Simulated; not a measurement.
# H2O on Al(111), ontop start, 2x2 cell: photoemission fingerprints, part 4 of 4

Wanted: core-level shifts and unfolded surface bands for H2O on Al(111), ontop start, 2x2 cell.

DFT, PBE, plane-wave PAW, default files, scalar-relativistic.

So far, work function, upper face (eV): step 2 (the clean face) 4.02; step 3 (relaxing the atoms) 3.06; step 4 (bands by layer) 3.05.

## Step 6: Z+1 stand-in on atom 6

System of this step: Al15SiH2O. The cell holds 19 atoms: 2 H, 1 O, 15 Al and 1 Si. Its edges and angles: a = 5.713 Å, b = 5.713 Å, c = 24.497 Å, α = 90.0°, β = 90.0°, γ = 60.0°. It derives from Al. Regions: ad, 3 atoms (2 H and 1 O); L1, 4 atoms (3 Al and 1 Si); L2, 4 atoms (4 Al); L3, 4 atoms (4 Al); rest, 4 atoms (4 Al). Vacuum lies along c.

The same swap on atom 6.

Input file input.yaml:

```yaml
crystal:
  lattice:
    - [5.713422792, 0.0, 0.0]
    - [2.856711396, 4.9479692804, 0.0]
    - [0.0, 0.0, 24.4974852626]
  atoms:
    - { symbol: H, position: [0.0648319772, 0.1458315319, 0.6915082535] }
    - { symbol: H, position: [0.7894382483, 0.1527040792, 0.6914311589] }
    - { symbol: O, position: [-0.0155282817, 0.0301104741, 0.6867788275] }
    - { symbol: Al, position: [0.0022881736, -0.0047389143, 0.5967259257] }
    - { symbol: Al, position: [0.4983465785, 0.0034686191, 0.590567748] }
    - { symbol: Si, position: [-6.45162e-05, 0.5008471127, 0.5900081046] }
    - { symbol: Al, position: [0.4993052117, 0.500877902, 0.5900485152] }
    - { symbol: Al, position: [0.8349933863, 0.330023875, 0.4959682563] }
    - { symbol: Al, position: [0.3332958831, 0.33352886, 0.4955197289] }
    - { symbol: Al, position: [0.8338248599, 0.8344440347, 0.4954704689] }
    - { symbol: Al, position: [0.3317548241, 0.8344500865, 0.495492134] }
    - { symbol: Al, position: [0.166666667, 0.166666667, 0.401367527] }
    - { symbol: Al, position: [0.666666667, 0.166666667, 0.401367527] }
    - { symbol: Al, position: [0.166666667, 0.666666667, 0.401367527] }
    - { symbol: Al, position: [0.666666667, 0.666666667, 0.401367527] }
    - { symbol: Al, position: [0.0, 0.0, 0.306153873] }
    - { symbol: Al, position: [0.5, 0.0, 0.306153873] }
    - { symbol: Al, position: [0.0, 0.5, 0.306153873] }
    - { symbol: Al, position: [0.5, 0.5, 0.306153873] }
kpoints:
  mp_grid: { grid: [12, 12, 1] }
scf:
  occupations: { method: fermi_dirac, width: 0.05 }
  n_extra_bands: 17
hamiltonian:
  xc: pbe
  pseudopotentials: { kind: paw }
output:
  forces: true
  write_potential: true
  volumetric_format: []
efield:
  axis: 3
  dipole_correction: true
```

Run with:

```sh
dft run input.yaml --threads 4 --pin off --max-ram 12288MiB --backend cpu --events-out ev --progress --plain --runs-dir out
```

Numbers of over 12 decimals in the logs are rounded to 6 here.

The program printed:

```text
[...]
Crystal: 19 atoms, lattice volume = 692.540 Å³
Basis set: ecut = 420 eV, 13593 PW (Γ), exchange–correlation on 80×80×360 points (8 copies of the dense FFT grid, shifted against one another)
Bands: 46, of which v1, the nominal top of the filled ones, is band 29 counted from 1 (28 counted from 0)
Symmetry: 1 space group operations
[...]
k-point 0: bands = [... 25 lower, -0.8580, -0.7225, 0.3450, 0.5813, 0.9804, 1.0907, 1.1173, 1.1853, ... 13 higher]
  k-point 1: bands = [... 25 lower, -0.5482, -0.2536, 0.1380, 0.4473, 0.5162, 0.7946, 1.4086, 1.6259, ... 13 higher]
  k-point 2: bands = [... 25 lower, -0.2295, -0.0824, 0.2160, 0.4225, 0.6412, 0.8588, 1.5740, 1.9315, ... 13 higher]
  k-point 73: bands = [... 25 lower, 0.6099, 1.0442, 1.3753, 1.4536, 1.5903, 1.6319, 1.9061, 1.9414, ... 13 higher]
[key lines of the parts left out:]
SCF converged after 7 iterations
Free energy (F): -9294.517721 eV
Fermi energy:    1.144786 eV
Dipole field:    D = 0.042330 V/Å  (p = 0.162005 e·Å, saw-weighted, corrected)
Work function:   Φ+ = 3.0282 eV   Φ− = 4.0651 eV
```

Elapsed: 66 s, on 4 threads of Intel Xeon Platinum 8375C at 2.90GHz (Ice Lake), shared host; peak memory 2.4 GiB.

This step gave:

| Property | Result |
| --- | --- |
| free energy | -9294.5177 eV |
| energy at zero smearing | -9294.4845 eV |
| smearing term TS | 0.06640 eV |
| Fermi energy | 1.145 eV |

## Step 7: Z+1 stand-in on atom 12

System of this step: Al15SiH2O. The cell holds 19 atoms: 2 H, 1 O, 15 Al and 1 Si. Cell: a = 5.713 Å, b = 5.713 Å, c = 24.497 Å, α = 90.0°, β = 90.0°, γ = 60.0°. It derives from Al. Regions: ad, 3 atoms (2 H and 1 O); L1, 4 atoms (4 Al); L2, 4 atoms (4 Al); L3, 4 atoms (1 Si and 3 Al); rest, 4 atoms (4 Al). Vacuum lies along c.

The same swap on atom 12.

input.yaml: that of step 6 with these lines changed.

```diff
@@ -11,3 +11,3 @@
     - { symbol: Al, position: [0.4983465785, 0.0034686191, 0.590567748] }
-    - { symbol: Si, position: [-6.45162e-05, 0.5008471127, 0.5900081046] }
+    - { symbol: Al, position: [-6.45162e-05, 0.5008471127, 0.5900081046] }
     - { symbol: Al, position: [0.4993052117, 0.500877902, 0.5900485152] }
@@ -17,3 +17,3 @@
     - { symbol: Al, position: [0.3317548241, 0.8344500865, 0.495492134] }
-    - { symbol: Al, position: [0.166666667, 0.166666667, 0.401367527] }
+    - { symbol: Si, position: [0.166666667, 0.166666667, 0.401367527] }
     - { symbol: Al, position: [0.666666667, 0.166666667, 0.401367527] }
```

The program printed:

```text
[...]
Crystal: 19 atoms, lattice volume = 692.540 Å³
Basis set: ecut = 420 eV, 13593 PW (Γ), exchange–correlation on 80×80×360 points (8 copies of the dense FFT grid, shifted against one another)
Bands: 46, of which v1, the nominal top of the filled ones, is band 29 counted from 1 (28 counted from 0)
Symmetry: 1 space group operations
[...]
k-point 0: bands = [... 25 lower, -0.8835, -0.7394, 0.3411, 0.6463, 0.8573, 1.0121, 1.1604, 1.1918, ... 13 higher]
  k-point 1: bands = [... 25 lower, -0.5366, -0.1941, 0.0623, 0.4341, 0.5560, 0.8036, 1.3338, 1.6207, ... 13 higher]
  k-point 2: bands = [... 25 lower, -0.1492, -0.0623, 0.1610, 0.4200, 0.7006, 0.9324, 1.5950, 1.8779, ... 13 higher]
  k-point 73: bands = [... 25 lower, 0.5463, 1.2402, 1.3966, 1.5344, 1.6776, 1.6974, 1.8129, 2.0868, ... 13 higher]
[key lines of the parts left out:]
SCF converged after 8 iterations
Free energy (F): -9294.425852 eV
Fermi energy:    1.124117 eV
Dipole field:    D = 0.040825 V/Å  (p = 0.156245 e·Å, saw-weighted, corrected)
Work function:   Φ+ = 3.0671 eV   Φ− = 4.0672 eV
```

It took 66 s on 4 threads; peak memory 2.4 GiB; 4.4 min of CPU time.

Numbers from this step:

```
free energy             : -9294.4259 eV
energy at zero smearing : -9294.3944 eV
smearing term TS        : 0.06297 eV
Fermi energy            : 1.124 eV
```

## Step 8: Shifts from the Z+1 runs

An atom with a screened core hole acts like the next element, so the difference of two such total energies is the shift between the two sites; positive is more bound. Shifts count from the last listed atom of each element.

```tsv
atom	region	replaced by	shell meant	free energy (eV)	shift (eV)
Al4	layer 1	Si	2p	-9293.987	+0.44
Al6	layer 1	Si	2p	-9294.518	-0.09
Al12	layer 3	Si	2p	-9294.426	+0.00
```

The stand-in's nearest image is 5.7 Å away. The method gives no absolute levels and the same shift for every shell of an atom.

## Step 9: Another try

In this try the input is made faulty on purpose, to show what that does.

This step: DFT, PBE, plane-wave PAW, default files, scalar-relativistic; changed: magnetization = {"spin_polarized": true, "spin_orbit": true}, hamiltonian.pseudopotentials = {"kind": "nc"}, scf.max_iter = 80.

System of this step: Al16H2O. The cell holds 19 atoms: 2 H, 1 O and 16 Al. Cell: a = 5.713 Å, b = 5.713 Å, c = 24.497 Å, α = 90.0°, β = 90.0°, γ = 60.0°. It derives from Al. How the cell was made: adsorbate; added: H2O; site: ontop; coverage 0.25 monolayer; cell: 2x2; on one face. Regions: ad, 3 atoms (2 H and 1 O); L1, 4 atoms (4 Al); L2, 4 atoms (4 Al); L3, 4 atoms (4 Al); rest, 4 atoms (4 Al). Vacuum lies along c.

input.yaml: that of step 7 with these lines changed.

```diff
@@ -17,3 +17,3 @@
     - { symbol: Al, position: [0.3317548241, 0.8344500865, 0.495492134] }
-    - { symbol: Si, position: [0.166666667, 0.166666667, 0.401367527] }
+    - { symbol: Al, position: [0.166666667, 0.166666667, 0.401367527] }
     - { symbol: Al, position: [0.666666667, 0.166666667, 0.401367527] }
@@ -29,6 +29,7 @@
   occupations: { method: fermi_dirac, width: 0.05 }
-  n_extra_bands: 17
+  n_extra_bands: 20
+  max_iter: 80
 hamiltonian:
   xc: pbe
-  pseudopotentials: { kind: paw }
+  pseudopotentials: { kind: nc }
 output:
@@ -37,2 +38,13 @@
   volumetric_format: []
+  dos:
+    projected:
+      site_lists:
+        adsorbate: [0, 1, 2]
+        layer_1: [3, 4, 5, 6]
+        layer_2: [7, 8, 9, 10]
+        layer_3: [11, 12, 13, 14]
+        other_layers: [15, 16, 17, 18]
+    de: 0.05
+    e_range: [-30, 12]
+    method: { smearing: { sigma: 0.15, scheme: gaussian } }
 efield:
@@ -40 +52,4 @@
   dipole_correction: true
+magnetization:
+  spin_polarized: true
+  spin_orbit: true
```

The program printed:

```text
Error: 2 input errors — fix all and re-run
  1. inconsistent input (magnetization.spin_orbit, magnetization.noncollinear): true requires noncollinear: true — spin–orbit coupling acts on 2-spinor wavefunctions; set both flags
  2. inconsistent input (magnetization.spin_orbit, hamiltonian.pseudopotentials.kind): true requires a fully-relativistic hamiltonian.pseudopotentials.kind (nc_fr or paw_fr), or kind: all_electron without datasets and paw, which then solves Dirac's equation on LAPW. paw_fr resolves this project's PAW files (source: dft) by j as it reads them
```

The job ended after 0.03 s (4 threads; peak memory 0.062 GiB).

The input was rejected at the start.

The program's message: “Error: 2 input errors — fix all and re-run”

The change that led to it: magnetization and hamiltonian.pseudopotentials = {"kind": "nc"}.

## Step 10: Summary of results

| Quantity | Value |
| --- | --- |
| work function | 3.05 eV (other face 4.04 eV) |
| change from the clean face | -0.98 eV |
| Al core shifts among the listed atoms, from the last listed one | -0.09 to +0.44 eV |

What this shows: The Fermi level of H2O on Al(111), ontop start, 2x2 cell lies 3.05 eV (other face 4.04 eV) below the vacuum, a change of -0.98 eV from the clean face. No level with weight over 0.3 between −3.0 and 3.0 eV at the labelled points has over 60 % of its weight in the top region and under 6 % in the middle, the test used here for a surface state; levels near these limits can still be surface states of a thicker slab. After relaxation O3 stands 2.33 Å above the top layer, bonded to 1 Al atom at 2.21 Å. The bare lower face differs from the lower face of the clean 1×1 slab by 0.02 eV, a measure of the error from mesh and slab. Core shifts by the Z+1 route: Al -0.09 to +0.44 eV. Among the sites run, the most bound Al 2p level is that of Al4 (layer 1), bonded to 9 Al and 1 O; the least bound, 0.53 eV shallower, that of Al6 (layer 1), bonded to 9 Al. At 21.2 eV the valence spectrum has its highest listed peaks within 10.8 eV at 6.2 eV (O 2p) and 7.8 eV (O 2p). At 1486.7 eV the valence spectrum has its highest listed peaks within 13 eV at 0.4 eV (Al 3s), 0.9 eV (Al 3s), 2.8 eV (Al 3s), 4.7 eV (Al 3s) and 5.3 eV (Al 3s). The shell named is the one with most of the intensity, cross sections included, not always the one with most states there. In the main run, from 1486.7 eV towards hard X-rays the Al 3s share grows by 18 points, as its cross section falls more slowly with photon energy than those of the shells it gains on. The slab's own atoms span 7.1 Å, so bulk bands appear as a few quantum-well levels, and states of the two faces can mix.

[Logs are printed without paths, hosts, clocks, repeated set-up lines and the standing remarks that a program may print on its own settings, such as how far it seeks lower states.]

[Hosts, paths, dates, database ids (printed as entryN), source tags and the programs' standing remarks are cut or masked in the printed files.]

[Maps of the electrostatic potential energy from the program leave out the sawtooth potential of an applied field or a dipole correction, so their vacuum need not be flat; work functions include it.]
